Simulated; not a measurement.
# Changing one interface of CoSi2/GaP/CoSi2, part 6 of 7

Aim: how does a layer inserted at one face change the conductance of CoSi2/GaP/CoSi2? Both electrodes are CoSi2 fluorite(111) turned by 180 degrees (type B); the barrier is GaP zinc blende(111) (whole bilayers). In the first transport cell, after relaxation, the nearest pair of electrode and barrier is Si–P at 2.30 Å, along the normal, at the lower face and Si–Ga at 2.51 Å, along the normal, at the upper one. Added layers are forced onto the same net, whatever their own spacing. All share a net of side 3.843 Å, which strains the lower electrode by +1.4 % and the barrier by -1.4 %, against typed lattice constants near PBE's. The first steps treat the bulk electrodes alone.

PBE DFT, plane waves, PAW files (the session's first sound run).

So far, transmission at the Fermi level (a spin, zone mean): step 4 (transmission over a wide range of energy, inserted clean, atomic planes in the …) 0.0423; step 5 (conductance, inserted clean, atomic planes in the barrier 6) 0.0458; step 7 (the open system: T(E), inserted 1 monolayer of Zn at the left face, gap between …) 0.0170. Also channels of the lower lead: step 4 1.27; step 5 1.37.

### Step 8. Conductance on a fine mesh, inserted 1 monolayer of Zn at the left face, gap between the electrodes 13.68 Å

Level of this step: PBE DFT, plane waves, PAW files; ballistic transmission by layer matching between semi-infinite leads.

The conductance of the changed junction, on the mesh and energies of the first conductance run.

Contents of input.yaml:

```yaml
crystal:
  lattice:
    - [3.843, 0.0, 0.0]
    - [-1.9215, 3.3281356267, 0.0]
    - [0.0, 0.0, 78.0445740907]
  atoms:
    - { symbol: Co, position: [0.33333333, 0.66666667, 0.0896923339] }
    - { symbol: Si, position: [0.0, 0.0, 0.0992371628] }
    - { symbol: Si, position: [0.33333333, 0.66666667, 0.1194082371] }
    - { symbol: Co, position: [0.0, 0.0, 0.1289530659] }
    - { symbol: Si, position: [0.66666667, 0.33333333, 0.1384978948] }
    - { symbol: Si, position: [0.0, 0.0, 0.1586689691] }
    - { symbol: Co, position: [0.66666667, 0.33333333, 0.168213798] }
    - { symbol: Si, position: [0.33333333, 0.66666667, 0.1777586268] }
    - { symbol: Si, position: [0.66666667, 0.33333333, 0.1979297011] }
    - { symbol: Co, position: [0.33333333, 0.66666667, 0.20747453] }
    - { symbol: Si, position: [0.0, 0.0, 0.2170193588] }
    - { symbol: Si, position: [0.33333333, 0.66666667, 0.2371904332] }
    - { symbol: Co, position: [0.0, 0.0, 0.246735262] }
    - { symbol: Si, position: [0.66666667, 0.33333333, 0.2562800909] }
    - { symbol: Si, position: [0.0, 0.0, 0.2764511652] }
    - { symbol: Co, position: [0.66666667, 0.33333333, 0.285995994] }
    - { symbol: Si, position: [0.33333333, 0.66666667, 0.2955408229] }
    - { symbol: Si, position: [0.66666667, 0.33333333, 0.3157118972] }
    - { symbol: Co, position: [0.33333333, 0.66666667, 0.3252567261] }
    - { symbol: Si, position: [0.0, 0.0, 0.3348015549] }
    - { symbol: Si, position: [0.33333333, 0.66666667, 0.3549726292] }
    - { symbol: Co, position: [0.0, 0.0, 0.3645174581] }
    - { symbol: Si, position: [0.66666667, 0.33333333, 0.3740622869] }
    - { symbol: Si, position: [0.0, 0.0, 0.3942333613] }
    - { symbol: Co, position: [0.66666667, 0.33333333, 0.4037781901] }
    - { symbol: Si, position: [0.33333333, 0.66666667, 0.4125238286] }
    - { symbol: Zn, position: [0.66666667, 0.33333333, 0.4337994353] }
    - { symbol: P, position: [0.66666667, 0.33333333, 0.4631134857] }
    - { symbol: Ga, position: [0.0, 0.0, 0.4735799162] }
    - { symbol: P, position: [0.0, 0.0, 0.5041107295] }
    - { symbol: Ga, position: [0.33333333, 0.66666667, 0.5145330454] }
    - { symbol: P, position: [0.33333333, 0.66666667, 0.545101276] }
    - { symbol: Ga, position: [0.66666667, 0.33333333, 0.5556474471] }
    - { symbol: Si, position: [0.66666667, 0.33333333, 0.5877971763] }
    - { symbol: Co, position: [0.33333333, 0.66666667, 0.5962218099] }
    - { symbol: Si, position: [0.0, 0.0, 0.6057666387] }
    - { symbol: Si, position: [0.33333333, 0.66666667, 0.6259377131] }
    - { symbol: Co, position: [0.0, 0.0, 0.6354825419] }
    - { symbol: Si, position: [0.66666667, 0.33333333, 0.6450273708] }
    - { symbol: Si, position: [0.0, 0.0, 0.6651984451] }
    - { symbol: Co, position: [0.66666667, 0.33333333, 0.6747432739] }
    - { symbol: Si, position: [0.33333333, 0.66666667, 0.6842881028] }
    - { symbol: Si, position: [0.66666667, 0.33333333, 0.7044591771] }
    - { symbol: Co, position: [0.33333333, 0.66666667, 0.714004006] }
    - { symbol: Si, position: [0.0, 0.0, 0.7235488348] }
    - { symbol: Si, position: [0.33333333, 0.66666667, 0.7437199091] }
    - { symbol: Co, position: [0.0, 0.0, 0.753264738] }
    - { symbol: Si, position: [0.66666667, 0.33333333, 0.7628095668] }
    - { symbol: Si, position: [0.0, 0.0, 0.7829806412] }
    - { symbol: Co, position: [0.66666667, 0.33333333, 0.79252547] }
    - { symbol: Si, position: [0.33333333, 0.66666667, 0.8020702989] }
    - { symbol: Si, position: [0.66666667, 0.33333333, 0.8222413732] }
    - { symbol: Co, position: [0.33333333, 0.66666667, 0.831786202] }
    - { symbol: Si, position: [0.0, 0.0, 0.8413310309] }
    - { symbol: Si, position: [0.33333333, 0.66666667, 0.8615021052] }
    - { symbol: Co, position: [0.0, 0.0, 0.8710469341] }
    - { symbol: Si, position: [0.66666667, 0.33333333, 0.8805917629] }
    - { symbol: Si, position: [0.0, 0.0, 0.9007628372] }
    - { symbol: Co, position: [0.66666667, 0.33333333, 0.9103076661] }
kpoints:
  mp_grid: { grid: [8, 8, 1] }
scf:
  occupations: { method: fermi_dirac, width: 0.1 }
  max_iter: 150
hamiltonian:
  xc: pbe
output:
  transmission:
    kmesh: [24, 24]
    e_range: [-0.26, 0.27]
    de: 0.0375
    leads: [[11, 14], [45, 48]]
```

Launch:

```sh
$ dft run input.yaml --threads 8 --pin off --max-ram 24576MiB --backend cpu --events-out ev --progress --plain --runs-dir out
```

Numbers of over 12 decimals in the logs are rounded to 6 here.

The log of the run:

```text
[...]
Crystal: 59 atoms, lattice volume = 998.192 Å³
Basis set: ecut = 420 eV, 19425 PW (Γ)
Bands: 313, of which v1, the nominal top of the filled ones, is band 254 counted from 1 (253 counted from 0)
Symmetry: 6 space group operations
[...]
k-points: 10 of 64 (time reversal used)
[...]
SCF iter   1: F=—  HF=-130845.199697 eV  |F-HF|=—  |Δ(HF+E_count)|=         —  Δρ=1.01e-2  dr2=5.61e1  ethr=1.77e-3  ⟨swp⟩=8.3  Hψ=14972  notcnv=0  defer=104
[...]
SCF iter  13: F=-130845.052850 eV  HF=-130845.052850 eV  |F-HF|=8.79e-9  |Δ(HF+E_count)|=   5.70e-9  Δρ=6.79e-7  dr2=1.48e-8  ethr=1.97e-11  ⟨swp⟩=2.4  Hψ=5830  notcnv=0
SCF 1 converged in 13 iterations: F = -130845.052850 eV  dr2 = 1.48e-8
[...]
transmission: 362 of 3599 steps passed
transmission: 724 of 3599 steps passed
[...]
transmission: 3599 of 3599 steps passed
SCF converged after 13 iterations
Free energy (F): -130845.052850 eV
[...]
Internal energy: -130844.273696 eV  (E = F + TS)
E sigma→0 (E₀):  -130844.663273 eV
Entropy (-TS):   -0.779154 eV (-13.206 meV/atom)
Fermi energy:    8.866485 eV
[...]
--- Band table (eV; the first three rows and the last of 10) ---
  k-point 0: bands = [... 250 lower, 10.2778, 10.2778, 10.5077, 10.6197, 10.6500, 10.6750, 10.7175, 10.7175, ... 55 higher]
  k-point 1: bands = [... 250 lower, 9.9588, 9.9809, 10.0797, 10.1521, 10.1844, 10.2318, 10.2945, 10.3288, ... 55 higher]
  k-point 2: bands = [... 250 lower, 9.2149, 9.2676, 9.2751, 9.2996, 9.6088, 9.6189, 9.6360, 9.6390, ... 55 higher]
  k-point 9: bands = [... 250 lower, 8.3014, 8.3268, 8.3619, 8.3816, 8.3936, 8.3989, 8.4093, 8.4249, ... 55 higher]
--- Transmission ---
  basis      : 109 plane waves across, 59 finite elements along
  points     : 61, standing for a mesh of 24 x 24
[...]
filled         : 8.8 meV over the level at which it is neutral
    channels       : 1.369792e0 a spin
[...]
slowest decay  : 0.1057 /Å at (0.4167, 0.0833)
[...]
filled         : 9.7 meV over the level at which it is neutral
    channels       : 1.369792e0 a spin
[...]
slowest decay  : 0.1064 /Å at (0.4167, 0.0833)
  junction   : crystal 0 to crystal 1, 20.79 to 57.26 Å
    transmission   : 1.750067e-2 a spin
[...]
resistance     : 9.3749e-2 Ω µm² beyond half of each lead's own
```

Run time: 8.4 min. Hardware: 8 threads of Arm Neoverse N1, shared host; peak memory 11 GiB.

This step gave:

* transmission at the Fermi level (a spin, zone mean): 0.01750
* channels of the lower lead: 1.370
* channels of the upper lead: 1.370
* ballistic conductance of the lower lead: 8.08e14 S/m²
* junction conductance: 1.05e13 S/m²
* error estimates by source, in the log's order: 0.1, 1.3, 18.3, 2.8, 0.7 %
* resistance-area product beyond the leads: 0.09375 Ω um²

One spin. The transmission, zone mean by energy, zero at the Fermi level:

```csv
energy (eV),"transmission, zone mean"
-0.260,0.0256
-0.223,0.0216
-0.185,0.0201
-0.147,0.0200
-0.110,0.0188
-0.072,0.0177
-0.035,0.0178
0.003,0.0175
0.040,0.0168
0.077,0.0163
0.115,0.0163
0.152,0.0162
0.190,0.0161
0.228,0.0159
0.265,0.0161
```

One spin. The open channels, zone mean, lower lead = upper lead by energy, zero at the Fermi level:

```csv
energy (eV),"open channels, zone mean, lower lead = upper lead"
-0.260,1.62
-0.223,1.57
-0.185,1.47
-0.147,1.45
-0.110,1.42
-0.072,1.39
-0.035,1.35
0.003,1.37
0.040,1.26
0.077,1.23
0.115,1.21
0.152,1.20
0.190,1.20
0.228,1.17
0.265,1.12
```

Transmission over k1 and k2. At 0.0025 eV from the Fermi level.

Values, 12 rows by 16 columns, each cell a mean:
```
0.003 0.043 0.063 0.011 0.004 0.005 0.030 0.048 0.037 0.003 0.000 0.005 0.001 0.005 0.000 0.000
0.050 0.049 0.008 0.003 0.004 0.002 0.003 0.004 0.019 0.049 0.032 0.012 0.000 0.000 0.000 0.005
0.006 0.004 0.003 0.010 0.014 0.022 0.023 0.016 0.012 0.006 0.003 0.006 0.003 0.000 0.000 0.002
0.019 0.004 0.002 0.014 0.030 0.041 0.033 0.035 0.039 0.021 0.012 0.002 0.005 0.022 0.000 0.005
0.037 0.027 0.003 0.015 0.027 0.032 0.030 0.032 0.031 0.032 0.028 0.013 0.003 0.015 0.048 0.000
0.003 0.060 0.009 0.009 0.027 0.037 0.031 0.042 0.050 0.034 0.033 0.036 0.012 0.004 0.050 0.020
0.000 0.006 0.059 0.005 0.012 0.026 0.032 0.031 0.040 0.036 0.030 0.036 0.018 0.008 0.015 0.052
0.029 0.000 0.027 0.015 0.002 0.011 0.027 0.034 0.031 0.030 0.031 0.037 0.025 0.012 0.001 0.014
0.007 0.003 0.002 0.006 0.004 0.002 0.005 0.014 0.032 0.030 0.030 0.034 0.015 0.008 0.002 0.004
0.020 0.003 0.000 0.000 0.005 0.020 0.013 0.005 0.007 0.009 0.017 0.010 0.010 0.006 0.003 0.015
0.015 0.000 0.000 0.000 0.000 0.000 0.031 0.046 0.053 0.017 0.002 0.002 0.001 0.006 0.059 0.067
0.000 0.000 0.025 0.013 0.006 0.018 0.015 0.000 0.003 0.035 0.034 0.013 0.006 0.027 0.051 0.003
```
Columns: k1 (b1) from -0.5 to 0.458; rows upwards: k2 (b2) from -0.5 to 0.458.

G = 1.1e13 S/m² (1/G = 0.0950 Ω µm²), 0.38 times the clean junction. The largest error estimate is 18 %, from the mesh across the current. In the worse lead the potential repeats within 3.3 meV, which the program lets pass.

### Step 9. Relaxation, 15 atoms, inserted 1 monolayer of Ti at the left face

This step: PBE DFT, plane waves, PAW files.

System of this step: CoSi2/1 monolayer of Ti/GaP/CoSi2. The cell holds 15 atoms: 6 Si, 2 Co, 1 Ti, 3 P and 3 Ga. Its edges and angles: a = 3.843 Å, b = 3.843 Å, c = 36.096 Å, α = 90.0°, β = 90.0°, γ = 120.0°. Vacuum lies along c.

The new interface needs a relaxation of its own, since bond lengths at the faces set the dipole and the overlap. A short slab in vacuum serves: only the barrier and the layers next to it are taken over, and later cells can add or drop layers in the barrier's middle. The dipole correction removes the field that unlike faces would set up across the vacuum.

Contents of input.yaml:

```yaml
crystal:
  lattice:
    - [3.843, 0.0, 0.0]
    - [-1.9215, 3.3281356267, 0.0]
    - [0.0, 0.0, 36.0963363888]
  atoms:
    - { symbol: Si, position: [0.66666667, 0.33333333, 0.2216291402] }
    - { symbol: Si, position: [0.0, 0.0, 0.2640760823] }
    - { symbol: Co, position: [0.66666667, 0.33333333, 0.2852995534] }
    - { symbol: Si, position: [0.33333333, 0.66666667, 0.3065230244] }
    - { symbol: Ti, position: [0.66666667, 0.33333333, 0.352000197] }
    - { symbol: P, position: [0.66666667, 0.33333333, 0.4273541047] }
    - { symbol: Ga, position: [0.0, 0.0, 0.4495972382] }
    - { symbol: P, position: [0.0, 0.0, 0.5163266388] }
    - { symbol: Ga, position: [0.33333333, 0.66666667, 0.5385697723] }
    - { symbol: P, position: [0.33333333, 0.66666667, 0.6052991728] }
    - { symbol: Ga, position: [0.66666667, 0.33333333, 0.6275423064] }
    - { symbol: Si, position: [0.66666667, 0.33333333, 0.6934769756] }
    - { symbol: Co, position: [0.33333333, 0.66666667, 0.7147004466] }
    - { symbol: Si, position: [0.0, 0.0, 0.7359239177] }
    - { symbol: Si, position: [0.33333333, 0.66666667, 0.7783708598] }
kpoints:
  mp_grid: { grid: [8, 8, 1] }
scf:
  occupations: { method: fermi_dirac, width: 0.1 }
  max_iter: 150
hamiltonian:
  xc: pbe
efield:
  axis: 3
  dipole_correction: true
relax:
  f_tol: 0.04
  max_steps: 60
output:
  forces: true
```

The log of the run:

```text
[...]
Crystal: 15 atoms, lattice volume = 461.673 Å³
Basis set: ecut = 420 eV, 9001 PW (Γ), exchange–correlation on 54×54×486 points (8 copies of the dense FFT grid, shifted against one another)
Bands: 77, of which v1, the nominal top of the filled ones, is band 62 counted from 1 (61 counted from 0)
Symmetry: 6 space group operations
[...]
- { symbol: Ga, position: [0.333333, 0.666667, 0.536439] }
    - { symbol: P, position: [0.333333, 0.666667, 0.602770] }
    - { symbol: Ga, position: [0.666667, 0.333333, 0.625388] }
    - { symbol: Si, position: [0.666667, 0.333333, 0.695107] }
    - { symbol: Co, position: [0.333333, 0.666667, 0.713285] }
[...]
- { symbol: Si, position: [0.333333, 0.666667, 0.774496] }
[key lines of the parts left out:]
SCF converged after 8 iterations
Free energy (F): -30183.806110 eV
Fermi energy:    2.918647 eV
Dipole field:    D = 0.012058 V/Å  (p = 0.030766 e·Å, saw-weighted, corrected)
Work function:   Φ+ = 4.9441 eV   Φ− = 5.3794 eV
```

Elapsed: 36 s, on 8 threads; peak memory 1.7 GiB.

The steps of the relaxation:

```csv
step,energy less that of the first step (eV),largest force component (eV/Å)
1,0.0000,1.3003
2,-0.2772,0.6491
3,-0.3509,0.2110
4,-0.3590,0.1212
5,-0.3623,0.0187
```

The run keeps the 6 symmetry operations that it works with, so distortions that break them were not tested.

The atoms that moved most (Å):

```csv
atom,dx,dy,dz,length
Si4,0.000,0.000,0.290,0.290
Co3,0.000,0.000,0.156,0.156
Si1,0.000,0.000,0.140,0.140
Si15,0.000,0.000,-0.140,0.140
Ti5,0.000,0.000,0.109,0.109
P6,0.000,0.000,-0.098,0.098
P10,0.000,0.000,-0.091,0.091
P8,0.000,0.000,-0.080,0.080
```

The largest force component on a free atom ends at 0.019 eV/Å. The work functions of the outer faces are 5.38 and 4.94 eV.

### Step 10. Transmission over a wide range of energy, inserted 1 monolayer of Ti at the left face, gap between the electrodes 13.74 Å

This step: PBE DFT, plane waves, PAW files; ballistic transmission by layer matching between semi-infinite leads.

System of this step: CoSi2/1 monolayer of Ti/GaP/CoSi2. The cell holds 59 atoms: 18 Co, 34 Si, 1 Ti, 3 P and 3 Ga. Cell: a = 3.843 Å, b = 3.843 Å, c = 78.318 Å, α = 90.0°, β = 90.0°, γ = 120.0°. Regions: left electrode, 26 atoms (9 Co and 17 Si); barrier, 7 atoms (1 Ti, 3 P and 3 Ga); right electrode, 26 atoms (17 Si and 9 Co). Vacuum lies along c.

A wide window again for the changed junction, to set beside the clean one.

Contents of input.yaml:

```yaml
crystal:
  lattice:
    - [3.843, 0.0, 0.0]
    - [-1.9215, 3.3281356267, 0.0]
    - [0.0, 0.0, 78.3179039915]
  atoms:
    - { symbol: Co, position: [0.33333333, 0.66666667, 0.0893793072] }
    - { symbol: Si, position: [0.0, 0.0, 0.0988908245] }
    - { symbol: Si, position: [0.33333333, 0.66666667, 0.1189915017] }
    - { symbol: Co, position: [0.0, 0.0, 0.1285030191] }
    - { symbol: Si, position: [0.66666667, 0.33333333, 0.1380145364] }
    - { symbol: Si, position: [0.0, 0.0, 0.1581152136] }
    - { symbol: Co, position: [0.66666667, 0.33333333, 0.1676267309] }
    - { symbol: Si, position: [0.33333333, 0.66666667, 0.1771382483] }
    - { symbol: Si, position: [0.66666667, 0.33333333, 0.1972389254] }
    - { symbol: Co, position: [0.33333333, 0.66666667, 0.2067504428] }
    - { symbol: Si, position: [0.0, 0.0, 0.2162619601] }
    - { symbol: Si, position: [0.33333333, 0.66666667, 0.2363626373] }
    - { symbol: Co, position: [0.0, 0.0, 0.2458741546] }
    - { symbol: Si, position: [0.66666667, 0.33333333, 0.255385672] }
    - { symbol: Si, position: [0.0, 0.0, 0.2754863491] }
    - { symbol: Co, position: [0.66666667, 0.33333333, 0.2849978665] }
    - { symbol: Si, position: [0.33333333, 0.66666667, 0.2945093838] }
    - { symbol: Si, position: [0.66666667, 0.33333333, 0.314610061] }
    - { symbol: Co, position: [0.33333333, 0.66666667, 0.3241215784] }
    - { symbol: Si, position: [0.0, 0.0, 0.3336330957] }
    - { symbol: Si, position: [0.33333333, 0.66666667, 0.3537337729] }
    - { symbol: Co, position: [0.0, 0.0, 0.3632452902] }
    - { symbol: Si, position: [0.66666667, 0.33333333, 0.3727568076] }
    - { symbol: Si, position: [0.0, 0.0, 0.3928574847] }
    - { symbol: Co, position: [0.66666667, 0.33333333, 0.4023690021] }
    - { symbol: Si, position: [0.33333333, 0.66666667, 0.4138580462] }
    - { symbol: Ti, position: [0.66666667, 0.33333333, 0.4325030705] }
    - { symbol: P, position: [0.66666667, 0.33333333, 0.464594389] }
    - { symbol: Ga, position: [0.0, 0.0, 0.4752131576] }
    - { symbol: P, position: [0.0, 0.0, 0.5058335726] }
    - { symbol: Ga, position: [0.33333333, 0.66666667, 0.516123217] }
    - { symbol: P, position: [0.33333333, 0.66666667, 0.5466950928] }
    - { symbol: Ga, position: [0.66666667, 0.33333333, 0.5571197274] }
    - { symbol: Si, position: [0.66666667, 0.33333333, 0.589252572] }
    - { symbol: Co, position: [0.33333333, 0.66666667, 0.5976309979] }
    - { symbol: Si, position: [0.0, 0.0, 0.6071425153] }
    - { symbol: Si, position: [0.33333333, 0.66666667, 0.6272431924] }
    - { symbol: Co, position: [0.0, 0.0, 0.6367547098] }
    - { symbol: Si, position: [0.66666667, 0.33333333, 0.6462662271] }
    - { symbol: Si, position: [0.0, 0.0, 0.6663669043] }
    - { symbol: Co, position: [0.66666667, 0.33333333, 0.6758784216] }
    - { symbol: Si, position: [0.33333333, 0.66666667, 0.685389939] }
    - { symbol: Si, position: [0.66666667, 0.33333333, 0.7054906162] }
    - { symbol: Co, position: [0.33333333, 0.66666667, 0.7150021335] }
    - { symbol: Si, position: [0.0, 0.0, 0.7245136509] }
    - { symbol: Si, position: [0.33333333, 0.66666667, 0.744614328] }
    - { symbol: Co, position: [0.0, 0.0, 0.7541258454] }
    - { symbol: Si, position: [0.66666667, 0.33333333, 0.7636373627] }
    - { symbol: Si, position: [0.0, 0.0, 0.7837380399] }
    - { symbol: Co, position: [0.66666667, 0.33333333, 0.7932495572] }
    - { symbol: Si, position: [0.33333333, 0.66666667, 0.8027610746] }
    - { symbol: Si, position: [0.66666667, 0.33333333, 0.8228617517] }
    - { symbol: Co, position: [0.33333333, 0.66666667, 0.8323732691] }
    - { symbol: Si, position: [0.0, 0.0, 0.8418847864] }
    - { symbol: Si, position: [0.33333333, 0.66666667, 0.8619854636] }
    - { symbol: Co, position: [0.0, 0.0, 0.8714969809] }
    - { symbol: Si, position: [0.66666667, 0.33333333, 0.8810084983] }
    - { symbol: Si, position: [0.0, 0.0, 0.9011091755] }
    - { symbol: Co, position: [0.66666667, 0.33333333, 0.9106206928] }
kpoints:
  mp_grid: { grid: [8, 8, 1] }
scf:
  occupations: { method: fermi_dirac, width: 0.1 }
  max_iter: 150
hamiltonian:
  xc: pbe
output:
  transmission:
    kmesh: [12, 12]
    e_range: [-4, 2]
    de: 0.1
    leads: [[11, 14], [45, 48]]
  dos: { projected: true, e_range: [-6, 5], de: 0.05 }
  write_potential: true
  write_density: true
  volumetric_format: npy
```

The log of the run:

```text
[...]
Crystal: 59 atoms, lattice volume = 1001.688 Å³
Basis set: ecut = 420 eV, 19533 PW (Γ)
Bands: 313, of which v1, the nominal top of the filled ones, is band 254 counted from 1 (253 counted from 0)
Symmetry: 6 space group operations
[...]
k-points: 10 of 64 (time reversal used)
[...]
--- Transmission ---
  basis      : 109 plane waves across, 79 finite elements along
  points     : 19, standing for a mesh of 12 x 12
[...]
channels       : 1.270833e0 a spin
[...]
slowest decay  : 0.1090 /Å at (0.4167, 0.0833)
[...]
channels       : 1.270833e0 a spin
[...]
slowest decay  : 0.1046 /Å at (0.4167, 0.0833)
  junction   : crystal 0 to crystal 1, 20.79 to 57.53 Å
    transmission   : 3.404716e-2 a spin
[...]
[key lines of the parts left out:]
SCF converged after 13 iterations
Free energy (F): -130025.330688 eV
Fermi energy:    8.905996 eV
```

It took 7.8 min on 8 threads; peak memory 11 GiB; 59 min of CPU time.

At the Fermi level the transmission is 0.034, as a zone mean for one spin on this coarse mesh. In the worse lead the potential repeats within 7.1 meV, which the program lets pass.

(Continued in part 7 of 7.)

[Logs are printed without paths, hosts, clocks, repeated set-up lines and the standing remarks that a program may print on its own settings, such as how far it seeks lower states.]

[Hosts, paths, dates, database ids (printed as entryN), source tags and the programs' standing remarks are cut or masked in the printed files.]
